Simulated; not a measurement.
# The 3-layer 2H-WSSe (2H stacking) under a gate

Aim: charge, voltage and capacitance of the 3-layer 2H-WSSe (2H stacking) in a field-effect set-up.

Method: plane-wave DFT, PBE-D3(BJ), built-in PAW.

Report form: the programs' logs are mostly left out.

### 1. Set-up

The cell holds 9 atoms: 3 Se, 3 W and 3 S. Its edges and angles: a = 3.250 Å, b = 3.250 Å, c = 64.814 Å, α = 90.0°, β = 90.0°, γ = 120.0°. Regions: layer 1: 2H-WSSe, 3 atoms (1 Se, 1 W and 1 S); layer 2: 2H-WSSe, 3 atoms (1 Se, 1 W and 1 S); layer 3: 2H-WSSe, 3 atoms (1 Se, 1 W and 1 S). Vacuum lies along c.

As a file:

```cif
data_structure
_symmetry_space_group_name_H-M 'P 1'
_symmetry_Int_Tables_number 1
_cell_length_a 3.2500
_cell_length_b 3.2500
_cell_length_c 64.8144
_cell_angle_alpha 90.000
_cell_angle_beta 90.000
_cell_angle_gamma 120.000
_cell_volume 592.88
loop_
_atom_site_label
_atom_site_type_symbol
_atom_site_fract_x
_atom_site_fract_y
_atom_site_fract_z
_atom_site_occupancy
Se1 Se 0.33333 0.66667 0.36952 1
W2 W 0.00000 0.00000 0.39900 1
S3 S 0.33333 0.66667 0.42513 1
Se4 Se 0.00000 0.00000 0.47219 1
W5 W 0.33333 0.66667 0.50167 1
S6 S 0.00000 0.00000 0.52781 1
Se7 Se 0.33333 0.66667 0.57487 1
W8 W 0.00000 0.00000 0.60435 1
S9 S 0.33333 0.66667 0.63048 1
```

### 2. Relaxing the slab

The starting cell is a guess, so the in-plane lattice and the atoms are relaxed first, with the slab cut off from its images along the normal.

input.yaml

```yaml
crystal:
  lattice:
    - [3.25, 0.0, 0.0]
    - [-1.625, 2.8145825623, 0.0]
    - [0.0, 0.0, 64.8144384241]
  atoms:
    - { symbol: Se, position: [0.3333333333, 0.6666666667, 0.3695164316] }
    - { symbol: W, position: [0.0, 0.0, 0.3989962817] }
    - { symbol: S, position: [0.3333333333, 0.6666666667, 0.4251338664] }
    - { symbol: Se, position: [0.0, 0.0, 0.4721912825] }
    - { symbol: W, position: [0.3333333333, 0.6666666667, 0.5016711327] }
    - { symbol: S, position: [0.0, 0.0, 0.5278087175] }
    - { symbol: Se, position: [0.3333333333, 0.6666666667, 0.5748661336] }
    - { symbol: W, position: [0.0, 0.0, 0.6043459838] }
    - { symbol: S, position: [0.3333333333, 0.6666666667, 0.6304835684] }
  periodic: [true, true, false]
kpoints:
  mp_grid: { grid: [12, 12, 1] }
hamiltonian:
  xc: pbe
  dispersion: d3bj
scf:
  occupations: { method: fermi_dirac, width: 0.05 }
  convergence: { dr2_threshold: 1.0e-09 }
relax:
  f_tol: 0.004
  max_steps: 90
  cell: {}
output:
  write_potential: true
  write_density: true
  volumetric_format: npy
```

On the command line:

```sh
dft run input.yaml --threads 4 --pin off --max-ram 12288MiB --backend cpu --events-out ev --progress --plain --runs-dir out
```

Wall time 4.3 min (4 threads of Arm Neoverse V1, shared host); peak memory 1.4 GiB.

Relaxation path:

```
step  energy less that of the first step (eV)  largest force component (eV/Å)  volume (Å³)
   1                                   0.0000                          2.6954       592.88
   2                                  -1.5111                          0.9623       582.06
   3                                  -1.5934                          0.1102       579.85
   4                                  -1.6193                          0.0790       580.17
   5                                  -1.6208                          0.0236       581.27
   6                                  -1.6210                          0.0542       581.08
   7                                  -1.6212                          0.0031       580.89
  8*                                  -1.6206                          0.0030       580.89
```

Relaxation steps marked * repeat the geometry before them on a plane-wave basis chosen anew for their cell, so energy and pressure can jump there.

The run keeps the 6 symmetry operations that it works with, so distortions that break them were not tested.

```
cell as run  before  after  change
      a (Å)   3.250  3.217  -1.0 %
      b (Å)   3.250  3.217  -1.0 %
```

The atoms that moved most (Å, along periodic axes as changes of fractional coordinates times the final cell, across vacuum about the mean position):

```
atom     dx     dy      dz  length
 Se1  0.000  0.000   0.594   0.594
  S9  0.000  0.000  -0.581   0.581
  W8  0.000  0.000  -0.431   0.431
  W2  0.000  0.000   0.403   0.403
  S3  0.000  0.000   0.251   0.251
 Se7  0.000  0.000  -0.238   0.238
 Se4  0.000  0.000   0.180   0.180
  S6  0.000  0.000  -0.166   0.166
```

The relaxed structure:

```cif
data_structure
_symmetry_space_group_name_H-M 'P 1'
_symmetry_Int_Tables_number 1
_cell_length_a 3.2170
_cell_length_b 3.2170
_cell_length_c 64.8144
_cell_angle_alpha 90.000
_cell_angle_beta 90.000
_cell_angle_gamma 120.000
_cell_volume 580.89
loop_
_atom_site_label
_atom_site_type_symbol
_atom_site_fract_x
_atom_site_fract_y
_atom_site_fract_z
_atom_site_occupancy
Se1 Se 0.33333 0.66667 0.37869 1
W2 W 0.00000 0.00000 0.40521 1
S3 S 0.33333 0.66667 0.42901 1
Se4 Se 0.00000 0.00000 0.47497 1
W5 W 0.33333 0.66667 0.50147 1
S6 S 0.00000 0.00000 0.52525 1
Se7 Se 0.33333 0.66667 0.57119 1
W8 W 0.00000 0.00000 0.59770 1
S9 S 0.33333 0.66667 0.62152 1
```

Numbers from this step:

```yaml
energy_at_zero_smearing: -50277.5750 eV
```

The lattice constant a goes from 3.250 to 3.217 Å.

### 3. Gated layer, added electrons 0, start network

The slab is cut off from its images along the normal. A charged sheet stands for each gate, the layer takes the opposite charge, and a barrier ahead of the sheet keeps electrons from leaking to it. The uncharged case sets the zero; a dense mesh is needed because few carriers fill a small part of the zone.

The cell differs from the one that the last finished run ended in (c 64.814 → 62.639 Å).

input.yaml

```yaml
crystal:
  lattice:
    - [3.2169687035, 0.0, 0.0]
    - [-1.6084843518, 2.7859766204, 0.0]
    - [0.0, 0.0, 62.6390496756]
  atoms:
    - { symbol: Se, position: [0.3333333333, 0.6666666667, 0.37436711] }
    - { symbol: W, position: [0.0, 0.0, 0.4018147783] }
    - { symbol: S, position: [0.3333333333, 0.6666666667, 0.4264337104] }
    - { symbol: Se, position: [0.0, 0.0, 0.4739930227] }
    - { symbol: W, position: [0.3333333333, 0.6666666667, 0.5014118] }
    - { symbol: S, position: [0.0, 0.0, 0.5260207158] }
    - { symbol: Se, position: [0.3333333333, 0.6666666667, 0.5735537204] }
    - { symbol: W, position: [0.0, 0.0, 0.6009872082] }
    - { symbol: S, position: [0.3333333333, 0.6666666667, 0.62563289] }
  periodic: [true, true, false]
  symmetry: { detect: true }
kpoints:
  mp_grid: { grid: [36, 36, 1] }
  band_path:
    path: [[0, 0, 0], [0.5, 0, 0], [0.33333333, 0.33333333, 0], [0, 0, 0]]
    npoints: 16
hamiltonian:
  xc: pbe
  dispersion: d3bj
scf:
  occupations: { method: fermi_dirac, width: 0.05 }
  convergence: { dr2_threshold: 1.0e-10 }
output:
  forces: true
  eigenvalues: true
  dos: { projected: true, e_range: [-3, 3], de: 0.01 }
  write_potential: true
  write_density: true
  volumetric_format: npy
  elf: true
external_charges:
  - { charge: 0, barrier: 10, axis: 3, height: 42.689, sigma: 0.25 }
```

Elapsed: 5.8 min, on 4 threads; peak memory 3.2 GiB; 23 min of CPU time.

This step gave:

```yaml
energy_at_zero_smearing: -50277.5736 eV
gap_along_the_path: 0.3829 eV
smallest_direct_gap_along_the_path: 0.5783 eV
gap_the_smaller_of_path_and_mesh: 0.3829 eV
potential_beyond_the_upper_barrier_and_gate_less_the_barrier_from_the_fermi_level: 5.486 eV
```

Running mean over a fixed 2.8 Å (it still follows the layers) of the planar mean; beyond a gate it holds the 10 eV model barrier. The electron's electrostatic potential energy less the Fermi level by z:

```
z (Å)  electron's electrostatic potential energy less the Fermi level (eV)
  5.0                                                                 3.51
  7.5                                                                 3.51
 10.0                                                                 3.51
 12.5                                                                 3.51
 15.0                                                                 3.51
 17.5                                                                 3.51
 20.0                                                                 3.49
 22.5                                                                -1.37
 25.0                                                                -11.4
 27.5                                                                -2.82
 30.0                                                                -7.83
 32.5                                                                -9.76
 35.0                                                                -1.16
 37.5                                                                -10.0
 40.0                                                               -0.659
 42.5                                                                 9.78
 45.0                                                                 15.5
 47.5                                                                 15.5
 50.0                                                                 15.5
 52.5                                                                 15.5
 55.0                                                                 15.5
 57.5                                                                 15.5
```

The density of states has structure finer than the step of the table below, so its rows give means over 0.2 eV, whole bins alone (the curve runs from -3 to 2.22 eV). Peaks (eV: height): -2.74: 10.7, -2.32: 10.7, -2.23: 12.3, -2.17: 11.6, 1.60: 10.9, 1.69: 11.6, 1.92: 11.2.

Density of states against energy, zero at the Fermi level of the run, which the smearing sets inside the gap; means over each step:

```
energy (eV)  density of states (states/eV a cell)
       -2.8                                  8.02
       -2.6                                  6.10
       -2.4                                  7.70
       -2.2                                  8.54
       -2.0                                  6.06
       -1.8                                  5.35
       -1.6                                  6.55
       -1.4                                  3.47
       -1.2                                  2.94
       -1.0                                  4.19
       -0.8                                  2.92
       -0.6                                  1.53
       -0.4                                 0.956
       -0.2                                 0.326
        0.0                                     0
        0.2                                 0.523
        0.4                                  2.15
        0.6                                  2.85
        0.8                                  2.10
        1.0                                  5.41
        1.2                                  6.94
        1.4                                  5.79
        1.6                                  8.23
        1.8                                  8.33
        2.0                                  9.27
```

Projected DOS per atom over height of the atomic layer and energy from the Fermi level. Layers: Se W S Se W S Se W S from below.

Ten even steps from '_' (0.00 states/eV) to '@' (3.07 states/eV), each cell a mean:
```
..--....##::..==__
..==..::@@::..--__
..**..::%%....--__
..##::__--________
::@@::..==________
..++____..________
..==______________
..==______________
__..______________
__________________
______________..__
______________::__
______________==..
________..__..**::
________::__..::..
______..==........
__..__..++::--::..
__--........--::::
..**::::::..--::--
..::..--::..==::--
..::..----::..::::
--::..--::--..::::
```
Columns: height of the atomic layer (Å) from 23.4 to 39.2 (not evenly spaced); rows upwards: energy from the Fermi level (eV) from -2.98 to 2.22.

Electronic bands along the path, in eV, zero at the Fermi level of the run, which the smearing sets inside the gap:

```
  point  band 51  band 52  band 53  band 54  band 55  band 56  band 57  band 58
      Γ    -1.46    -1.28    -0.74    -0.16     1.44     1.44     1.71     1.71
halfway    -1.99    -1.80    -1.68    -1.10     0.52     1.02     1.20     1.63
      M    -1.87    -1.86    -1.21    -1.19     1.24     1.50     1.86     2.15
halfway    -2.45    -1.89    -1.27    -0.62     0.92     1.52     1.81     1.95
      K    -2.62    -1.53    -0.92    -0.27     0.31     0.93     1.36     1.58
halfway    -2.23    -1.69    -1.62    -0.97     0.23     0.87     1.11     1.43
      Γ    -1.46    -1.28    -0.74    -0.16     1.44     1.44     1.71     1.71
```

Electrostatic potential energy in the ca plane at fractional y = 0.667, with atoms of Se and S and W within 0.2 Å of it. With pseudopotentials it is smooth inside the atoms' cores, unlike the true potential.

Ten even steps from '0' (-48 eV) to '9' (-1 eV), each cell a mean:
```
99999999999999999875567899999997678888888789
99999999999999999875567899999997668888888789
99999999999999877887678878999998888866788889
99999999999997555588887423799999998510158999
99999999999985576478985121489999997100027999
99999999999985676468985121389999996100027999
99999999999997555578887312699999997400048999
99999999999998766787778777999998888765678899
```
Columns run along c (16.0 Å, from fractional 0.29 to 0.54 of the cell; values clipped at the 3rd and 97th percentile), rows up along a (3.2 Å). Atoms in or near the plane, at fractional coordinates: Se at (0.37, 0.33), S at (0.43, 0.33), W at (0.50, 0.33).

Valence density in the ca plane at fractional y = 0.667, with atoms of Se and S and W within 0.2 Å of it. It is the smooth field of the valence electrons, not physical close to the nuclei.

Ten steps, logarithmic in the rise over the least value, from '0' (0 e/Å³) to '9' (25 e/Å³), each cell a mean:
```
00000000000000011112321111000012222111122221
00000000000000011112321110000012222111112221
00000000000001122212222221100011222222222211
00000000000012455321122333210001112355432110
00000000000013698521123323320000112466642100
00000000000013799521123323320000012566642100
00000000000012465321122333210000112356532110
00000000000001222222222222100001122223222211
```
Columns run along c (16.0 Å, from fractional 0.29 to 0.54 of the cell), rows up along a (3.2 Å). Atoms in or near the plane, at fractional coordinates: Se at (0.37, 0.33), S at (0.43, 0.33), W at (0.50, 0.33).

ELF in the ca plane at fractional y = 0.667, with atoms of Se and S and W within 0.2 Å of it. It is the smooth field of the valence electrons, not physical close to the nuclei.

Ten even steps from '0' (0.00) to '9' (0.93), each cell a mean:
```
00000000000000000123332133223321004777764323
00000000000000000112332133212211014777764333
00000000000000013567765222257775202566653222
00000000000000257888777422588899610234433665
00000000000001479995357522673279920012226536
00000000000002479985246522673179930012236526
00000000000001368997677522587789710134424676
00000000000000024677776322367876202466642332
```
Columns run along c (16.0 Å, from fractional 0.26 to 0.52 of the cell), rows up along a (3.2 Å). Atoms in or near the plane, at fractional coordinates: Se at (0.37, 0.33), S at (0.43, 0.33), W at (0.50, 0.33).

The gap, the smaller of path and mesh, is 0.383 eV.

### 4. Gated layer, added electrons 1×10¹³ per cm², start atoms

input.yaml: that of step 3 with these lines changed.

```diff
@@ -17,7 +17,5 @@
   symmetry: { detect: true }
+total_charge: -0.008962
 kpoints:
   mp_grid: { grid: [36, 36, 1] }
-  band_path:
-    path: [[0, 0, 0], [0.5, 0, 0], [0.33333333, 0.33333333, 0], [0, 0, 0]]
-    npoints: 16
 hamiltonian:
@@ -31,3 +29,2 @@
   eigenvalues: true
-  dos: { projected: true, e_range: [-3, 3], de: 0.01 }
   write_potential: true
@@ -35,4 +32,4 @@
   volumetric_format: npy
-  elf: true
 external_charges:
   - { charge: 0, barrier: 10, axis: 3, height: 42.689, sigma: 0.25 }
+  - { charge: 0.008962, axis: 3, height: 44.189, sigma: 0.5 }
```

Run time: 6.1 min. Hardware: 4 threads; peak memory 3.1 GiB; 24 min of CPU time.

Numbers from this step:

| Quantity | Value |
| --- | --- |
| energy at zero smearing | -50277.6174 eV |
| potential beyond the upper barrier and gate, less the barrier, from the Fermi level | 4.402 eV |

Against the uncharged case this takes +1.08 V.

### 5. Gated layer, added electrons -1×10¹³ per cm², start atoms

input.yaml: that of step 4 with these lines changed.

```diff
@@ -17,3 +17,3 @@
   symmetry: { detect: true }
-total_charge: -0.008962
+total_charge: 0.008962
 kpoints:
@@ -34,2 +34,2 @@
   - { charge: 0, barrier: 10, axis: 3, height: 42.689, sigma: 0.25 }
-  - { charge: 0.008962, axis: 3, height: 44.189, sigma: 0.5 }
+  - { charge: -0.008962, axis: 3, height: 44.189, sigma: 0.5 }
```

Elapsed: 6.4 min, on 4 threads; peak memory 3.2 GiB; 26 min of CPU time.

Against the uncharged case this takes -0.85 V.

### 6. Gated layer, added electrons 3×10¹³ per cm², start atoms

input.yaml: that of step 5 with these lines changed.

```diff
@@ -17,3 +17,3 @@
   symmetry: { detect: true }
-total_charge: 0.008962
+total_charge: -0.026887
 kpoints:
@@ -34,2 +34,2 @@
   - { charge: 0, barrier: 10, axis: 3, height: 42.689, sigma: 0.25 }
-  - { charge: -0.008962, axis: 3, height: 44.189, sigma: 0.5 }
+  - { charge: 0.026887, axis: 3, height: 44.189, sigma: 0.5 }
```

It took 5.3 min on 4 threads; peak memory 3.1 GiB.

Against the uncharged case this takes +3.04 V.

### 7. Gated layer, added electrons -3×10¹³ per cm², start atoms

input.yaml: that of step 6 with these lines changed.

```diff
@@ -17,3 +17,3 @@
   symmetry: { detect: true }
-total_charge: -0.026887
+total_charge: 0.026887
 kpoints:
@@ -34,2 +34,2 @@
   - { charge: 0, barrier: 10, axis: 3, height: 42.689, sigma: 0.25 }
-  - { charge: 0.026887, axis: 3, height: 44.189, sigma: 0.5 }
+  - { charge: -0.026887, axis: 3, height: 44.189, sigma: 0.5 }
```

Wall time 5.9 min (4 threads); peak memory 3.2 GiB; 24 min of CPU time.

Against the uncharged case this takes -2.38 V.

### 8. Gated layer, added electrons 10×10¹³ per cm²

input.yaml: that of step 7 with these lines changed.

```diff
@@ -17,5 +17,8 @@
   symmetry: { detect: true }
-total_charge: 0.026887
+total_charge: -0.089624
 kpoints:
   mp_grid: { grid: [36, 36, 1] }
+  band_path:
+    path: [[0, 0, 0], [0.5, 0, 0], [0.33333333, 0.33333333, 0], [0, 0, 0]]
+    npoints: 16
 hamiltonian:
@@ -29,2 +32,3 @@
   eigenvalues: true
+  dos: { projected: true, e_range: [-3, 3], de: 0.01 }
   write_potential: true
@@ -32,4 +36,5 @@
   volumetric_format: npy
+  elf: true
 external_charges:
   - { charge: 0, barrier: 10, axis: 3, height: 42.689, sigma: 0.25 }
-  - { charge: -0.026887, axis: 3, height: 44.189, sigma: 0.5 }
+  - { charge: 0.089624, axis: 3, height: 44.189, sigma: 0.5 }
```

It took 5.1 min on 4 threads; peak memory 3.1 GiB; 20 min of CPU time.

Against the uncharged case this takes +8.48 V.

### 9. Gated layer, added electrons -10×10¹³ per cm²

input.yaml: that of step 8 with these lines changed.

```diff
@@ -17,3 +17,3 @@
   symmetry: { detect: true }
-total_charge: -0.089624
+total_charge: 0.089624
 kpoints:
@@ -39,2 +39,2 @@
   - { charge: 0, barrier: 10, axis: 3, height: 42.689, sigma: 0.25 }
-  - { charge: 0.089624, axis: 3, height: 44.189, sigma: 0.5 }
+  - { charge: -0.089624, axis: 3, height: 44.189, sigma: 0.5 }
```

It took 6.5 min on 4 threads; peak memory 3.2 GiB.

Against the uncharged case this takes -7.62 V.

(Continued in part 2 of 2.)

[Logs are printed without paths, hosts, clocks, repeated set-up lines and the standing remarks that a program may print on its own settings, such as how far it seeks lower states.]

[Hosts, paths, dates, database ids (printed as entryN), source tags and the programs' standing remarks are cut or masked in the printed files.]

[Maps of the electrostatic potential energy from the program leave out the sawtooth potential of an applied field or a dipole correction, so their vacuum need not be flat; planar profiles and work functions include it.]
